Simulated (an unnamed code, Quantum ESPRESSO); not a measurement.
# Charging Ni(100), 5 layers, part 3 of 7

Wanted: the capacitance of Ni(100), 5 layers by the effective screening medium.

Quantum ESPRESSO 7.5; plane-wave DFT, PBE, GBRV ultrasoft pseudopotentials; geometry by the unnamed code with PAW datasets.

So far. Step 3 (SCF with pw.x: charge -0.0186 e): Inside the slab this potential holds the local part of the pseudopotentials, which can be repulsive at the nuclei; only its value in the vacuum has a meaning of its own. Step 3 (SCF with pw.x: charge -0.0186 e): Gauss's law asks for a slope of 180.95 q/A = -0.543 eV/Å in the gap; the run gives -0.541.

## (4) Ground state: charge -0.0093 e

The charge is stepped; where the run before has converged, its density is the start.

The input, q1.in:

```
&control
  prefix = 'q1'
  outdir = './out'
  pseudo_dir = './pseudo'
  calculation = 'scf'
  tprnfor = .true.
/
&system
  ibrav = 0
  nat = 5
  ntyp = 1
  ecutwfc = 40
  ecutrho = 200
  occupations = 'smearing'
  smearing = 'mv'
  degauss = 0.02
  assume_isolated = 'esm'
  esm_bc = 'bc3'
  tot_charge = -0.0093
  nspin = 2
  starting_magnetization(1) = 0.12
/
&electrons
  conv_thr = 1e-08
  mixing_beta = 0.4
  electron_maxstep = 120
  mixing_mode = 'local-TF'
  startingpot = 'file'
/
ATOMIC_SPECIES
  Ni  58.6934  ni_pbe_v1.4.uspp.F.UPF
CELL_PARAMETERS angstrom
  2.48901586980000 0.00000000000000 0.00000000000000
  0.00000000000000 2.48901586980000 0.00000000000000
  0.00000000000000 0.00000000000000 22.04000000000000
ATOMIC_POSITIONS crystal
  Ni  0.000000000000 0.000000000000 -0.090585682323
  Ni  0.500000000000 0.500000000000 -0.010730872823
  Ni  0.000000000000 0.000000000000 0.069123936577
  Ni  0.500000000000 0.500000000000 0.149714045237
  Ni  -0.000000000000 0.000000000000 0.226701834773
K_POINTS automatic
  12 12 1 0 0 0
```

The run is started by

```
$ cp -r out/q0.save out/q1.save
$ OMP_NUM_THREADS=1 mpirun -n 4 pw.x -nk 4 -in q1.in > q1.out
```

What it wrote:

```text
[banner, memory and clock lines left out]
Program PWSCF v.7.5 starts
[...]
Message from routine setup:
[...]
number of electrons       =        90.01
     number of Kohn-Sham states=           54
     kinetic-energy cutoff     =      40.0000  Ry
     charge density cutoff     =     200.0000  Ry
[...]
number of k points=    28  Marzari-Vanderbilt smearing, width (Ry)=  0.0200
[...]
Dense  grid:    44063 G-vectors     FFT dimensions: (  24,  24, 192)
[...]
The initial density is read from file :
[...]
negative rho (up, down):  2.428E-04 3.081E-04
     Starting wfcs are   65 randomized atomic wfcs
[...]
negative rho (up, down):  3.315E-04 3.413E-04
[...]
estimated scf accuracy    <       7.25654317 Ry
     total magnetization       =     3.58 Bohr mag/cell
     absolute magnetization    =     4.11 Bohr mag/cell
[...]
negative rho (up, down):  3.680E-04 4.171E-04
[...]
estimated scf accuracy    <      12.81975992 Ry
     total magnetization       =     3.02 Bohr mag/cell
     absolute magnetization    =     3.54 Bohr mag/cell
[...]
negative rho (up, down):  3.865E-04 3.884E-04
[...]
estimated scf accuracy    <       1.73471904 Ry
     total magnetization       =     3.49 Bohr mag/cell
     absolute magnetization    =     4.01 Bohr mag/cell
[...]
negative rho (up, down):  4.060E-04 4.027E-04
[...]
estimated scf accuracy    <       0.21711726 Ry
     total magnetization       =     3.53 Bohr mag/cell
     absolute magnetization    =     4.05 Bohr mag/cell
[...]
negative rho (up, down):  3.918E-04 3.906E-04
[...]
estimated scf accuracy    <       0.06452182 Ry
     total magnetization       =     3.57 Bohr mag/cell
     absolute magnetization    =     4.09 Bohr mag/cell
[...]
negative rho (up, down):  2.925E-04 3.029E-04
[...]
estimated scf accuracy    <       0.06764396 Ry
     total magnetization       =     3.60 Bohr mag/cell
     absolute magnetization    =     4.11 Bohr mag/cell
[...]
negative rho (up, down):  2.453E-04 2.642E-04
[...]
estimated scf accuracy    <       0.06545573 Ry
     total magnetization       =     3.57 Bohr mag/cell
     absolute magnetization    =     4.10 Bohr mag/cell
[...]
negative rho (up, down):  1.792E-04 2.078E-04
[...]
estimated scf accuracy    <       0.07395704 Ry
     total magnetization       =     3.58 Bohr mag/cell
     absolute magnetization    =     4.10 Bohr mag/cell
[...]
negative rho (up, down):  7.562E-05 1.090E-04
[...]
estimated scf accuracy    <       0.04486146 Ry
     total magnetization       =     3.58 Bohr mag/cell
     absolute magnetization    =     4.11 Bohr mag/cell
[...]
negative rho (up, down):  4.692E-05 7.687E-05
[...]
estimated scf accuracy    <       0.00966508 Ry
     total magnetization       =     3.60 Bohr mag/cell
     absolute magnetization    =     4.13 Bohr mag/cell
[...]
negative rho (up, down):  3.453E-05 6.237E-05
[...]
estimated scf accuracy    <       0.00243660 Ry
     total magnetization       =     3.59 Bohr mag/cell
     absolute magnetization    =     4.13 Bohr mag/cell
[...]
negative rho (up, down):  2.455E-05 5.384E-05
[...]
estimated scf accuracy    <       0.00127020 Ry
     total magnetization       =     3.59 Bohr mag/cell
     absolute magnetization    =     4.13 Bohr mag/cell
[...]
negative rho (up, down):  2.879E-05 6.135E-05
[...]
estimated scf accuracy    <       0.00053216 Ry
     total magnetization       =     3.59 Bohr mag/cell
     absolute magnetization    =     4.13 Bohr mag/cell
[...]
negative rho (up, down):  3.995E-05 7.776E-05
[...]
estimated scf accuracy    <       0.00095322 Ry
     total magnetization       =     3.59 Bohr mag/cell
     absolute magnetization    =     4.13 Bohr mag/cell
[...]
negative rho (up, down):  6.270E-05 1.087E-04
[...]
estimated scf accuracy    <       0.00066924 Ry
     total magnetization       =     3.59 Bohr mag/cell
     absolute magnetization    =     4.13 Bohr mag/cell
[...]
negative rho (up, down):  6.957E-05 1.186E-04
[...]
estimated scf accuracy    <       0.00039421 Ry
     total magnetization       =     3.59 Bohr mag/cell
     absolute magnetization    =     4.13 Bohr mag/cell
[...]
negative rho (up, down):  1.047E-04 1.630E-04
[...]
estimated scf accuracy    <       0.00005337 Ry
     total magnetization       =     3.59 Bohr mag/cell
     absolute magnetization    =     4.13 Bohr mag/cell
[...]
negative rho (up, down):  1.151E-04 1.753E-04
[...]
estimated scf accuracy    <       0.00000793 Ry
     total magnetization       =     3.59 Bohr mag/cell
     absolute magnetization    =     4.13 Bohr mag/cell
[...]
negative rho (up, down):  1.340E-04 1.971E-04
[...]
estimated scf accuracy    <       0.00001133 Ry
     total magnetization       =     3.59 Bohr mag/cell
     absolute magnetization    =     4.13 Bohr mag/cell
[...]
negative rho (up, down):  1.969E-04 2.647E-04
[...]
estimated scf accuracy    <       0.00001652 Ry
     total magnetization       =     3.59 Bohr mag/cell
     absolute magnetization    =     4.13 Bohr mag/cell
[...]
negative rho (up, down):  2.300E-04 2.981E-04
[...]
estimated scf accuracy    <       0.00001922 Ry
     total magnetization       =     3.59 Bohr mag/cell
     absolute magnetization    =     4.13 Bohr mag/cell
[...]
negative rho (up, down):  2.320E-04 3.002E-04
[...]
estimated scf accuracy    <       0.00000435 Ry
     total magnetization       =     3.59 Bohr mag/cell
     absolute magnetization    =     4.13 Bohr mag/cell
[...]
negative rho (up, down):  2.380E-04 3.070E-04
[...]
estimated scf accuracy    <       0.00000292 Ry
     total magnetization       =     3.59 Bohr mag/cell
     absolute magnetization    =     4.13 Bohr mag/cell
[...]
negative rho (up, down):  2.440E-04 3.128E-04
[...]
estimated scf accuracy    <       0.00000032 Ry
     total magnetization       =     3.59 Bohr mag/cell
     absolute magnetization    =     4.13 Bohr mag/cell
[...]
negative rho (up, down):  2.444E-04 3.132E-04
[...]
estimated scf accuracy    <       0.00000082 Ry
     total magnetization       =     3.59 Bohr mag/cell
     absolute magnetization    =     4.13 Bohr mag/cell
[...]
negative rho (up, down):  2.470E-04 3.161E-04
[...]
estimated scf accuracy    <       0.00000019 Ry
     total magnetization       =     3.59 Bohr mag/cell
     absolute magnetization    =     4.13 Bohr mag/cell
[...]
negative rho (up, down):  2.480E-04 3.171E-04
[...]
estimated scf accuracy    <       0.00000002 Ry
     total magnetization       =     3.59 Bohr mag/cell
     absolute magnetization    =     4.13 Bohr mag/cell
[...]
negative rho (up, down):  2.522E-04 3.215E-04
[...]
the Fermi energy is    -3.7074 ev
!    total energy              =   -1716.26247056 Ry
     estimated scf accuracy    <          7.7E-09 Ry
     smearing contrib. (-TS)   =       0.00131062 Ry
     internal energy E=F+TS    =   -1716.26378118 Ry
[...]
one-electron contribution = -141182.78448309 Ry
     hartree contribution      =   70578.45147883 Ry
     xc contribution           =    -177.67272431 Ry
     ewald contribution        =   69065.74194739 Ry
     total magnetization       =     3.59 Bohr mag/cell
     absolute magnetization    =     4.13 Bohr mag/cell
     convergence has been achieved in  28 iterations
     negative rho (up, down):  2.522E-04 3.215E-04
[...]
Total force =     0.020698     Total SCF correction =     0.001008
[...]
```

Read from the output:

| Quantity | Value |
| --- | --- |
| Fermi energy | -3.707 eV |
| site moments | 0.819, 0.7377, 0.7247, 0.7378, 0.8114 μB |
| vacuum line at the lower end of the cell, over the Fermi level | 4.901 eV |
| slope of the potential above | -0.2705 eV/Å |
| vacuum line at the upper end of the cell, over the Fermi level | 3.708 eV |

The electrode's potential over the Fermi level goes from 2.534 to 3.708 eV, the far face's from 4.899 to 4.901 eV.

## (5) SCF with pw.x

q2.in, as its differences from the input of step 4:

```diff
@@ -1,3 +1,3 @@
 &control
-  prefix = 'q1'
+  prefix = 'q2'
   outdir = './out'
@@ -18,3 +18,3 @@
   esm_bc = 'bc3'
-  tot_charge = -0.0093
+  tot_charge = 0.0
   nspin = 2
```

The run is started by

```
$ cp -r out/q1.save out/q2.save
$ OMP_NUM_THREADS=1 mpirun -n 4 pw.x -nk 4 -in q2.in > q2.out
```

What it wrote:

```text
[banner, memory and clock lines left out]
Program PWSCF v.7.5 starts
[...]
Message from routine setup:
[...]
number of electrons       =        90.00
     number of Kohn-Sham states=           54
     kinetic-energy cutoff     =      40.0000  Ry
     charge density cutoff     =     200.0000  Ry
[...]
number of k points=    28  Marzari-Vanderbilt smearing, width (Ry)=  0.0200
[...]
Dense  grid:    44063 G-vectors     FFT dimensions: (  24,  24, 192)
[...]
The initial density is read from file :
[...]
negative rho (up, down):  2.522E-04 3.214E-04
     Starting wfcs are   65 randomized atomic wfcs
[...]
negative rho (up, down):  3.329E-04 3.437E-04
[...]
estimated scf accuracy    <       7.22885163 Ry
     total magnetization       =     3.59 Bohr mag/cell
     absolute magnetization    =     4.12 Bohr mag/cell
[...]
negative rho (up, down):  3.684E-04 4.196E-04
[...]
estimated scf accuracy    <      12.78016622 Ry
     total magnetization       =     3.02 Bohr mag/cell
     absolute magnetization    =     3.55 Bohr mag/cell
[...]
negative rho (up, down):  4.332E-04 4.308E-04
[...]
estimated scf accuracy    <       1.72222814 Ry
     total magnetization       =     3.49 Bohr mag/cell
     absolute magnetization    =     4.02 Bohr mag/cell
[...]
negative rho (up, down):  4.511E-04 4.433E-04
[...]
estimated scf accuracy    <       0.21736507 Ry
     total magnetization       =     3.53 Bohr mag/cell
     absolute magnetization    =     4.05 Bohr mag/cell
[...]
negative rho (up, down):  4.624E-04 4.556E-04
[...]
estimated scf accuracy    <       0.04463369 Ry
     total magnetization       =     3.57 Bohr mag/cell
     absolute magnetization    =     4.09 Bohr mag/cell
[...]
negative rho (up, down):  3.577E-04 3.621E-04
[...]
estimated scf accuracy    <       0.06952102 Ry
     total magnetization       =     3.60 Bohr mag/cell
     absolute magnetization    =     4.12 Bohr mag/cell
[...]
negative rho (up, down):  2.898E-04 3.048E-04
[...]
estimated scf accuracy    <       0.06271503 Ry
     total magnetization       =     3.58 Bohr mag/cell
     absolute magnetization    =     4.10 Bohr mag/cell
[...]
negative rho (up, down):  2.226E-04 2.480E-04
[...]
estimated scf accuracy    <       0.08401905 Ry
     total magnetization       =     3.58 Bohr mag/cell
     absolute magnetization    =     4.10 Bohr mag/cell
[...]
negative rho (up, down):  9.528E-05 1.301E-04
[...]
estimated scf accuracy    <       0.05197290 Ry
     total magnetization       =     3.59 Bohr mag/cell
     absolute magnetization    =     4.11 Bohr mag/cell
[...]
negative rho (up, down):  5.244E-05 8.426E-05
[...]
estimated scf accuracy    <       0.01229033 Ry
     total magnetization       =     3.60 Bohr mag/cell
     absolute magnetization    =     4.13 Bohr mag/cell
[...]
negative rho (up, down):  3.815E-05 6.765E-05
[...]
estimated scf accuracy    <       0.00174677 Ry
     total magnetization       =     3.60 Bohr mag/cell
     absolute magnetization    =     4.13 Bohr mag/cell
[...]
negative rho (up, down):  2.795E-05 5.848E-05
[...]
estimated scf accuracy    <       0.00140894 Ry
     total magnetization       =     3.60 Bohr mag/cell
     absolute magnetization    =     4.13 Bohr mag/cell
[...]
negative rho (up, down):  3.214E-05 6.734E-05
[...]
estimated scf accuracy    <       0.00010800 Ry
     total magnetization       =     3.60 Bohr mag/cell
     absolute magnetization    =     4.13 Bohr mag/cell
[...]
negative rho (up, down):  3.952E-05 7.845E-05
[...]
estimated scf accuracy    <       0.00064060 Ry
     total magnetization       =     3.60 Bohr mag/cell
     absolute magnetization    =     4.13 Bohr mag/cell
[...]
negative rho (up, down):  7.052E-05 1.201E-04
[...]
estimated scf accuracy    <       0.00054114 Ry
     total magnetization       =     3.60 Bohr mag/cell
     absolute magnetization    =     4.13 Bohr mag/cell
[...]
negative rho (up, down):  7.671E-05 1.286E-04
[...]
estimated scf accuracy    <       0.00014886 Ry
     total magnetization       =     3.60 Bohr mag/cell
     absolute magnetization    =     4.13 Bohr mag/cell
[...]
negative rho (up, down):  1.177E-04 1.796E-04
[...]
estimated scf accuracy    <       0.00005229 Ry
     total magnetization       =     3.60 Bohr mag/cell
     absolute magnetization    =     4.13 Bohr mag/cell
[...]
negative rho (up, down):  1.755E-04 2.450E-04
[...]
estimated scf accuracy    <       0.00000574 Ry
     total magnetization       =     3.60 Bohr mag/cell
     absolute magnetization    =     4.13 Bohr mag/cell
[...]
negative rho (up, down):  1.948E-04 2.654E-04
[...]
estimated scf accuracy    <       0.00002287 Ry
     total magnetization       =     3.60 Bohr mag/cell
     absolute magnetization    =     4.13 Bohr mag/cell
[...]
negative rho (up, down):  2.391E-04 3.104E-04
[...]
estimated scf accuracy    <       0.00000223 Ry
     total magnetization       =     3.60 Bohr mag/cell
     absolute magnetization    =     4.13 Bohr mag/cell
[...]
negative rho (up, down):  2.438E-04 3.154E-04
[...]
estimated scf accuracy    <       0.00000932 Ry
     total magnetization       =     3.60 Bohr mag/cell
     absolute magnetization    =     4.14 Bohr mag/cell
[...]
negative rho (up, down):  2.467E-04 3.184E-04
[...]
estimated scf accuracy    <       0.00000053 Ry
     total magnetization       =     3.60 Bohr mag/cell
     absolute magnetization    =     4.14 Bohr mag/cell
[...]
negative rho (up, down):  2.512E-04 3.229E-04
[...]
estimated scf accuracy    <       0.00000019 Ry
     total magnetization       =     3.60 Bohr mag/cell
     absolute magnetization    =     4.14 Bohr mag/cell
[...]
negative rho (up, down):  2.485E-04 3.204E-04
[...]
estimated scf accuracy    <       0.00000085 Ry
     total magnetization       =     3.60 Bohr mag/cell
     absolute magnetization    =     4.14 Bohr mag/cell
[...]
negative rho (up, down):  2.487E-04 3.206E-04
[...]
estimated scf accuracy    <       0.00000020 Ry
     total magnetization       =     3.60 Bohr mag/cell
     absolute magnetization    =     4.14 Bohr mag/cell
[...]
negative rho (up, down):  2.533E-04 3.256E-04
[...]
estimated scf accuracy    <       0.00000012 Ry
     total magnetization       =     3.60 Bohr mag/cell
     absolute magnetization    =     4.14 Bohr mag/cell
[...]
negative rho (up, down):  2.571E-04 3.294E-04
[...]
estimated scf accuracy    <       0.00000005 Ry
     total magnetization       =     3.60 Bohr mag/cell
     absolute magnetization    =     4.13 Bohr mag/cell
[...]
negative rho (up, down):  2.595E-04 3.319E-04
[...]
the Fermi energy is    -4.9017 ev
!    total energy              =   -1716.25944191 Ry
     estimated scf accuracy    <          8.7E-09 Ry
     smearing contrib. (-TS)   =       0.00128496 Ry
     internal energy E=F+TS    =   -1716.26072687 Ry
[...]
one-electron contribution = -141174.86571666 Ry
     hartree contribution      =   70570.53264961 Ry
     xc contribution           =    -177.66960721 Ry
     ewald contribution        =   69065.74194739 Ry
     total magnetization       =     3.60 Bohr mag/cell
     absolute magnetization    =     4.14 Bohr mag/cell
     convergence has been achieved in  28 iterations
     negative rho (up, down):  2.595E-04 3.319E-04
[...]
Total force =     0.020744     Total SCF correction =     0.001102
[...]
```

Read from the output:

- Fermi energy: -4.902 eV
- magnetization: 3.6 μB
- absolute magnetization: 4.14 μB
- site moments: 0.819, 0.7376, 0.7247, 0.7385, 0.8139 μB
- vacuum line at the lower end of the cell, over the Fermi level: 4.900 eV
- slope of the potential above: 2.11e-4 eV/Å
- vacuum line at the upper end of the cell, over the Fermi level: 4.902 eV

The run needed 28 iterations to bring the estimated error under 1e-08 Ry. The cell keeps a moment of 3.6 μB.

The electrode's potential over the Fermi level goes from 3.708 to 4.902 eV, the far face's from 4.901 to 4.900 eV.

[end of part 3 of 7]

[Logs are printed without paths, hosts, clocks, repeated set-up lines and the standing remarks that a program may print on its own settings, such as how far it seeks lower states.]

[Hosts, paths, dates, database ids (printed as entryN), source tags and the programs' standing remarks are cut or masked in the printed files.]

[Maps of the electrostatic potential energy from the unnamed code leave out the sawtooth potential of an applied field or a dipole correction, so their vacuum need not be flat; planar profiles and work functions include it.]
